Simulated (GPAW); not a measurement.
# MnCl2 monolayer: from the magnetic state to anisotropy and exchange J(q)

Wanted: anisotropy and exchange J(q) for MnCl2 monolayer, with the cost of each step.

Method: LDA; plane waves with GPAW's PAW setups, scalar-relativistic, in GPAW 26.7.0.

## (1) The structure

The cell holds 3 atoms: 1 Mn and 2 Cl. Its edges and angles: a = 3.686 Å, b = 3.686 Å, c = 17.912 Å, α = 90.0°, β = 90.0°, γ = 120.0°. It derives from MnCl2. one layer cut from the bulk crystal, unrelaxed, 15 A of vacuum. Vacuum lies along c.

## (2) The magnetic state

All later steps read the density of this run.

Input file order1.py:

```python
import json
import numpy as np
from ase import Atoms
from ase.parallel import paropen, parprint
from gpaw import GPAW

atoms = Atoms(['Mn', 'Cl', 'Cl'],
    cell=[[3.686, 0.0, 0.0],
         [-1.843, 3.19217, 0.0],
         [0.0, 0.0, 17.911667]],
    scaled_positions=[[0.0, 0.0, 0.5],
         [0.666667, 0.333333, 0.581278],
         [0.333333, 0.666667, 0.418722]],
    pbc=True,
    magmoms=[4.5, 0.0, 0.0])
atoms.calc = GPAW(mode={'name': 'pw', 'ecut': 550},
    xc='LDA',
    kpts={'size': (6, 6, 1), 'gamma': True},
    occupations={'name': 'fermi-dirac', 'width': 0.02},
    convergence={'density': 1e-05, 'energy': 1e-05},
    maxiter=200,
    symmetry={'tolerance': 1e-4},
    txt='order1.txt')
e = atoms.get_potential_energy(force_consistent=True)
res = {'free_energy': e, 'energy_sigma0': atoms.get_potential_energy(), 'fermi_energy': atoms.calc.get_fermi_level()}
res['moments'] = atoms.get_magnetic_moments().tolist()
res['total'] = atoms.get_magnetic_moment()
parprint('site moments (muB):', np.round(res['moments'], 3))
parprint(f"total moment: {res['total']:.3f} muB")
parprint(f'free energy: {e:.6f} eV')
atoms.calc.write('order1.gpw')
with paropen('results.json', 'w') as f:
    json.dump(res, f)
```

Launch:

```bash
$ OMP_NUM_THREADS=1 mpirun -n 2 gpaw python order1.py > order1.log
```

Numbers of over 12 decimals in the logs are rounded to 6 here.

What it wrote:

```text
site moments (muB): [4.323 0.072 0.072]
total moment: 5.000 muB
free energy: -17.564523 eV

--- order1.txt ---
Input parameters:
  mode=PW(ecut=550),
  convergence={'density': 1e-05, 'energy': 1e-05},
  kpts=MonkhorstPack(size=(6, 6, 1), gamma=True),
  maxiter=200,
  occupations=Occupations(name='fermi-dirac', width=0.02),
  symmetry=Symmetry(tolerance=0.0001),
  xc=XC(name='LDA')

Diagonalizing LCAO Hamiltonian
Converting LCAO to pw mode

            Cl

       Mnl

Atoms  # Å, Bohr magnetons
|   | symbol |         x |        y |         z |    initial magnetic moments |
|---|--------|-----------|----------|-----------|-----------------------------|
| 0 |     Mn |  0.000000 | 0.000000 |  8.955834 | ( 0.0000,  0.0000,  4.5000) |
| 1 |     Cl |  1.843002 | 1.064056 | 10.411658 | ( 0.0000,  0.0000,  0.0000) |
| 2 |     Cl | -0.000002 | 2.128114 |  7.500009 | ( 0.0000,  0.0000,  0.0000) |

Unit cell  # Å
| periodic |         x |        y |         z |   lengths |     angles |
|----------|-----------|----------|-----------|-----------|------------|
|      yes |  3.686000 | 0.000000 |  0.000000 |  3.686000 |  90.000000 |
|      yes | -1.843000 | 3.192170 |  0.000000 |  3.686000 |  90.000000 |
|      yes |  0.000000 | 0.000000 | 17.911667 | 17.911667 | 119.999997 |

Number of symmetries: 12

BZ-sampling:
  Number of BZ points: 36
  Number of IBZ points: 7

  Monkhorst-Pack size: [6, 6, 1]
  Monkhorst-Pack shift: [0.083333, 0.083333, 0.0]

Plane wave coefficients: 6207
Cutoff: 550.0 eV

Spin-components: 2 (collinear spins)
Bands:           21
Projectors:      16
Spin-degeneracy: 1
Datatype:        complex128

Parallelization:
  kpt:    2
  domain: 1
  band:   1

Density:
  Valence electrons: 29.0
  Components: 2
  Grid points: [20 20 98]
  Charge: 0.0  # |e|

Potential:
  Grid points: [20 20 98]

[... setups left out ...]
Reference energy: -56493.731241  # eV

eigensolver:
  PPCG
  Converge bands: occupied
  niter=2

density mixing:
  MSR1-Mixer
  Pratt-step length: 0.05
  Maximum mixing coefficient: 0.75
  Old densities: 10
  SVD Regularization: 0.005
  Good broyden scale: 1.0
  Trust region scale: 1.0
  Backstep threshold: 4.0
  History deletion threshold: 6.0
  Fourier metric: weight=20.0, sigma=0.015

occupation numbers:
  Fermi-Dirac:
    width: 0.0200  # eV

poisson solver:
  ecut: 4400.0  # eV

xc functional:
  name: None

convergence criteria:
- Maximum integral of absolute [dens]ity change: 1e-05 electrons / valence electron
- Maximum [total energy] change in last 3 cyles: 1e-05 eV / valence electron
- Maximum integral of absolute [eigenst]ate change: 4e-08 eV^2 / valence electron
maximum number of iterations: 200

SCF iterations
|iter     |      energy | eigst |  dens |  magmom |
|---------|-------------|-------|-------|---------|
|iter:   1|       0s |  -17.658451 | +0.02 |       |  +4.5021|
|iter:   2|       1s |  -17.659066 | -1.28 | -1.17 |  +4.5270|
|iter:   3|       2s |  -17.573377 | -1.49 | -1.21 |  +4.8584|
|iter:   4|       3s |  -17.569369 | -1.99 | -1.77 |  +4.9294|
|iter:   5|       4s |  -17.565159 | -2.46 | -1.94 |  +4.9684|
|iter:   6|       6s |  -17.564478 | -3.01 | -2.34 |  +4.9978|
|iter:   7|       7s |  -17.564501 | -3.49 | -2.97 |  +5.0019|
|iter:   8|       8s |  -17.564514c| -3.85 | -3.40 |  +5.0001|
|iter:   9|       9s |  -17.564519c| -4.15 | -4.02 |  +5.0000|
|iter:  10|      10s |  -17.564521c| -4.46 | -4.54 |  +5.0000|
|iter:  11|      11s |  -17.564522c| -4.77 | -5.05c|  +5.0000|
|iter:  12|      12s |  -17.564523c| -5.11 | -5.71c|  +5.0000|
|iter:  13|      14s |  -17.564523c| -5.45 | -5.90c|  +5.0000|
|iter:  14|      15s |  -17.564523c| -5.81 | -5.50c|  +5.0000|
|iter:  15|      16s |  -17.564523c| -6.08 | -6.06c|  +5.0000|
|iter:  16|      17s |  -17.564523c| -6.34 | -6.10c|  +5.0000|
|iter:  17|      18s |  -17.564523c| -6.60 | -6.35c|  +5.0000|
|iter:  18|      19s |  -17.564523c| -6.89 | -6.39c|  +5.0000|
|iter:  19|      20s |  -17.564523c| -7.14 | -6.95c|  +5.0000|
|iter:  20|      21s |  -17.564523c| -7.36 | -6.51c|  +5.0000|
|iter:  21|      22s |  -17.564523c| -7.54c| -7.04c|  +5.0000|

Converged in 21 steps
Energy contributions relative to reference atoms: (reference = -56493.731241)

Energy contributions:
  Kinetic:          13.195762
  Coulomb:         -11.969869
  Zero:              0.149023
  External:          0.000000
  Xc:              -18.939439
  Entropy:          -0.000000
  Spinorbit:         0.000000
  ----------------------------
  Free energy:     -17.564523
  Extrapolated:    -17.564523

dipole moment: (-4.065138, -7.041026, 0.000020)  # |e|*Ang

Total magnetic moment: (0.000000, 0.000000, 5.000000)

Local magnetic moments
|        x |        y |        z |
|----------|----------|----------|
| 0.000000 | 0.000000 | 4.322844 |  # Mn   0
| 0.000000 | 0.000000 | 0.072165 |  # Cl   1
| 0.000000 | 0.000000 | 0.072165 |  # Cl   2

Fermi level: -3.081
Eigenvalues  # (at kpt = [0.000, 0.000, 0.000])
| band index |      eig [eV] | occ [0-1] |      eig [eV] | occ [0-1] |
|------------|---------------|-----------|---------------|-----------|
|          0 |       -83.688 |     1.000 |       -79.007 |     1.000 |
|        ... |               |           |               |           |
|          7 |        -7.374 |     1.000 |        -6.279 |     1.000 |
|          8 |        -7.374 |     1.000 |        -6.279 |     1.000 |
|          9 |        -6.000 |     1.000 |        -5.836 |     1.000 |
|         10 |        -5.601 |     1.000 |        -5.412 |     1.000 |
|         11 |        -5.601 |     1.000 |        -5.412 |     1.000 |
|         12 |        -5.585 |     1.000 |        -1.814 |     0.000 |
|         13 |        -5.585 |     1.000 |        -1.814 |     0.000 |
|         14 |        -5.216 |     1.000 |        -1.639 |     0.000 |
|         15 |        -3.624 |     1.000 |        -0.723 |     0.000 |
|         16 |        -3.624 |     1.000 |        -0.723 |     0.000 |
|         17 |        -0.239 |     0.000 |         0.391 |     0.000 |
|         18 |         1.307 |     0.000 |         1.755 |     0.000 |
|         19 |         2.724 |     0.000 |         2.792 |     0.000 |
|         20 |         2.747 |     0.000 |         2.834 |     0.000 |

Gap: 1.438 eV
Transition (v -> c):
  (s=0, k=0, n=16, [0.00, 0.00, 0.00]) -> (s=1, k=6, n=12, [0.50, 0.50, 0.00])
Direct/indirect transitions are different
Direct gap: 1.506 eV
Transition at: (s=0->1, k=6, n=16, [0.50, 0.50, 0.00])
```

Elapsed: 25 s, on 2 MPI ranks of Arm Neoverse V2, shared host; peak memory 0.52 GiB.

Spin moment in the augmentation sphere by atom:

| atom | spin moment in the augmentation sphere (μB) |
| --- | --- |
| Mn1 | 4.32 |
| Cl2 | 0.07 |
| Cl3 | 0.07 |

Numbers from this step:

| Quantity | Value |
| --- | --- |
| magnetization | 5 μB |
| final state | ferromagnetic |

After 21 cycles the largest moment stands at 4.32 μB.

## (3) Non-self-consistent run

The steps that follow sum over empty states, which the ground-state run does not converge; 36 states a spin are converged here at the frozen density and written with their wave functions.

It starts from the saved density of the parallel state, which is not the lowest.

Input file nscf.py:

```python
from gpaw import GPAW

calc = GPAW('order1.gpw').fixed_density(
    kpts={'size': (6, 6, 1), 'gamma': True},
    nbands=40,
    convergence={'bands': 36, 'eigenstates': 1e-9},
    eigensolver='ppcg',
    parallel={'domain': 1},
    txt='nscf.txt')
calc.write('nscf.gpw', mode='all')
```

Launch:

```bash
$ OMP_NUM_THREADS=1 mpirun -n 2 gpaw python nscf.py > nscf.log
```

What it wrote:

```text
Input parameters:
  mode=PW(ecut=550),
  convergence={'bands': 36, 'eigenstates': 1e-09},
  eigensolver=PPCG(niter=2, min_niter=1, max_buffer_mem=209715200, blocksize=None, rr_modulo=5, include_cg=True, promote_inner_dtype=False, tolerances=None),
  gpts=array([20, 20, 98]),
  kpts=MonkhorstPack(size=(6, 6, 1), gamma=True),
  maxiter=200,
  nbands=40,
  occupations=Occupations(name='fermi-dirac', width=0.02),
  parallel={'domain': 1},
  symmetry=Symmetry(tolerance=0.0001),
  xc=XC(name='LDA')
```

It took 53 s on 2 MPI ranks; peak memory 0.6 GiB.

## (4) Easy axis by the force theorem

Spin–orbit coupling is added in the basis of the saved states for each direction of the moments. The change in the band energy is the anisotropy energy, with no new self-consistent run.

Input file anisotropy.py:

```python
import json
import numpy as np
from ase.parallel import paropen, parprint
from gpaw import GPAW
from gpaw.spinorbit import soc_eigenstates

calc = GPAW('nscf.gpw')
angles = [[0.0, 0.0], [90.0, 0.0], [90.0, 90.0]]  # theta, phi in degrees
res = {'rows': []}
for scale in [1.0]:
    e0 = None
    for theta, phi in angles:
        soc = soc_eigenstates(calc, n2=36, scale=scale, theta=theta, phi=phi)
        e = soc.calculate_band_energy()
        e0 = e if e0 is None else e0
        orbital = soc.get_orbital_magnetic_moments()
        res['rows'].append([scale, theta, phi, 1000 * (e - e0), orbital.tolist()])
        parprint(f'scale {scale} theta {theta:6.1f} phi {phi:6.1f}  dE = {1000 * (e - e0):9.4f} meV  |L| =', np.round(np.linalg.norm(orbital, axis=1), 4))
with paropen('results.json', 'w') as f:
    json.dump(res, f)
```

Launch:

```bash
$ OMP_NUM_THREADS=1 mpirun -n 2 gpaw python anisotropy.py > anisotropy.log
```

What it wrote:

```text
scale 1.0 theta    0.0 phi    0.0  dE =    0.0000 meV  |L| = [0.0061 0.0011 0.0011]
scale 1.0 theta   90.0 phi    0.0  dE =    0.0224 meV  |L| = [0.0059 0.0012 0.0012]
scale 1.0 theta   90.0 phi   90.0  dE =    0.0224 meV  |L| = [0.0059 0.0012 0.0012]
```

Elapsed: 2.3 s, on 2 MPI ranks; peak memory 0.43 GiB.

Directions, in the order of the table: the normal; the first cell vector; the in-plane normal to it.

Theta from the Cartesian z axis, phi from x; spin up lies along the direction. Anisotropy, by row:

| spin-orbit scale | theta (degrees) | phi (degrees) | band energy less the first direction's (meV a cell) | orbital moment of atom 1 along the direction (μB) | sum of orbital moments along the direction (μB a cell) |
| --- | --- | --- | --- | --- | --- |
| 1 | 0 | 0 | 0 | 0.006141 | 0.008366 |
| 1 | 90 | 0 | 0.02235 | 0.005936 | 0.00841 |
| 1 | 90 | 90 | 0.02235 | 0.005936 | 0.00841 |

## (5) J(q) and magnons

The cost of small turns of the moments follows from the saved states alone. The wavevectors must lie on the k mesh; four site radii show how far the result hangs on the sphere.

Input file exchange.py:

```python
import json
import time
import numpy as np
from ase.parallel import paropen, parprint
from gpaw.response import ResponseContext, ResponseGroundStateAdapter
from gpaw.response.heisenberg import calculate_fm_magnon_energies
from gpaw.response.mft import HeisenbergExchangeCalculator
from gpaw.response.site_data import AtomicSites, calculate_site_magnetization, get_site_radii_range

gs = ResponseGroundStateAdapter.from_gpw_file('nscf.gpw')
context = ResponseContext(txt='mft.txt')
magnetic = [0]
rmin, rmax = get_site_radii_range(gs)
radii = [np.linspace(max(rmin[a], 0.55 * rmax[a]), rmax[a], 4) for a in magnetic]
sites = AtomicSites(magnetic, radii)
m_ap = calculate_site_magnetization(gs, sites)
t0 = time.time()
parprint('radii (A):', np.round(radii, 3))
parprint('site moments (muB):', np.round(m_ap, 3))
q_qc = np.array([[0.0, 0.0, 0.0], [0.16666666, 1e-08, 0.0], [0.33333332, 2e-08, 0.0], [0.49999998, 3e-08, 0.0], [0.33333332, 0.33333338, 0.0]])
exchange = HeisenbergExchangeCalculator(gs, sites, context=context, nbands=36)
J_qabp = []
for q_c in q_qc:
    if context.comm.max_scalar(time.time() - t0) > 1920:  # seconds: leave the rest of the path
        break
    J_qabp.append(exchange(q_c).array)
    parprint('q', np.round(q_c, 4), ' J_aa (meV), largest radius:', np.round(1000 * J_qabp[-1][..., -1].diagonal().real, 2))
J_qabp = np.array(J_qabp)
q_qc = q_qc[:len(J_qabp)]
res = {'radii': np.array(radii).tolist(), 'moments': m_ap.tolist(), 're': J_qabp.real.tolist(), 'im': J_qabp.imag.tolist()}
E_qnp = calculate_fm_magnon_energies(J_qabp, q_qc, m_ap)
res['magnons'] = np.sort(E_qnp, axis=1).tolist()
for q_c, e in zip(q_qc, res['magnons']):
    parprint('q', np.round(q_c, 4), ' magnon energies (meV):', np.round(1000 * np.array(e)[:, -1], 1))
with paropen('results.json', 'w') as f:
    json.dump(res, f)
```

Launch:

```bash
$ OMP_NUM_THREADS=1 mpirun -n 2 gpaw python exchange.py > exchange.log
```

What it wrote:

```text
radii (A): [[0.982 1.249 1.517 1.785]]
site moments (muB): [[4.064 4.443 4.608 4.68 ]]
q [0. 0. 0.]  J_aa (meV), largest radius: [9381.28]
q [0.1667 0.     0.    ]  J_aa (meV), largest radius: [9397.69]
q [0.3333 0.     0.    ]  J_aa (meV), largest radius: [9423.17]
q [0.5 0.  0. ]  J_aa (meV), largest radius: [9432.8]
q [0.3333 0.3333 0.    ]  J_aa (meV), largest radius: [9441.45]
q [0. 0. 0.]  magnon energies (meV): [0.]
q [0.1667 0.     0.    ]  magnon energies (meV): [-7.]
q [0.3333 0.     0.    ]  magnon energies (meV): [-17.9]
q [0.5 0.  0. ]  magnon energies (meV): [-22.]
q [0.3333 0.3333 0.    ]  magnon energies (meV): [-25.7]
```

Run time: 57 s. Hardware: 2 MPI ranks; peak memory 5.5 GiB; 1.9 min of CPU time.

Site moments by radius, by row:

| atom | radius (Å) | site moment (μB) |
| --- | --- | --- |
| Mn1 | 0.9816 | 4.064 |
| Mn1 | 1.249 | 4.443 |
| Mn1 | 1.517 | 4.608 |
| Mn1 | 1.785 | 4.68 |

E = -1/2 sum J e.e in GPAW's convention, on-site part included. Table of exchange J(q), largest radius, J 11 by path:

| path (Å⁻¹) | exchange J(q), largest radius, J 11 (meV) |
| --- | --- |
| 0.000 | 9381 |
| 0.328 | 9398 |
| 0.656 | 9423 |
| 0.984 | 9433 |
| 1.552 | 9441 |

Adiabatic, sites of radius 1.78 Å. Magnon branches along the path, in meV:

| point | branch 1 |
| --- | --- |
| Γ | 0.0 |
| M | -22.0 |
| K | -25.7 |

## (6) Summary of results

```json
{"state": "ferromagnetic", "largest site moment": "4.32 μB", "spread of the directions' energies": "0.0224 meV a cell", "easiest direction tried": "the normal", "lowest magnon on the path": "-25.7 meV at q = (0.333, 0.333, 0)"}
```

What this shows: About the ferromagnetic state the directions differ by 0.0224 meV a cell, with the normal easiest and magnons go down to -25.7 meV at q = (0.333, 0.333, 0). Another order that was tried lies lower, so this state is not the ground state and its excitations are those of a higher state. The anisotropy comes from the force theorem at a frozen potential; it needs a check on a finer mesh, and shape anisotropy is not in it. Only 5 wavevectors were computed; lines between them guide the eye. A magnon of negative energy shows that the parallel state is unstable by its own couplings. The couplings rotate rigid moments on spherical sites, hang on the sites' radius and are not shown converged in the mesh.

[Logs and program files are shortened in this print: banners, set-up blocks, solver, clock and traceback lines can be left out without a mark of their own.]

[Logs are printed without paths, hosts, clocks, repeated set-up lines and the standing remarks that a program may print on its own settings, such as how far it seeks lower states.]

[Hosts, paths, dates, database ids (printed as entryN), source tags and the programs' standing remarks are cut or masked in the printed files.]

[Where a cell is said to come from a database of computed structures, the database is the Materials Project.]
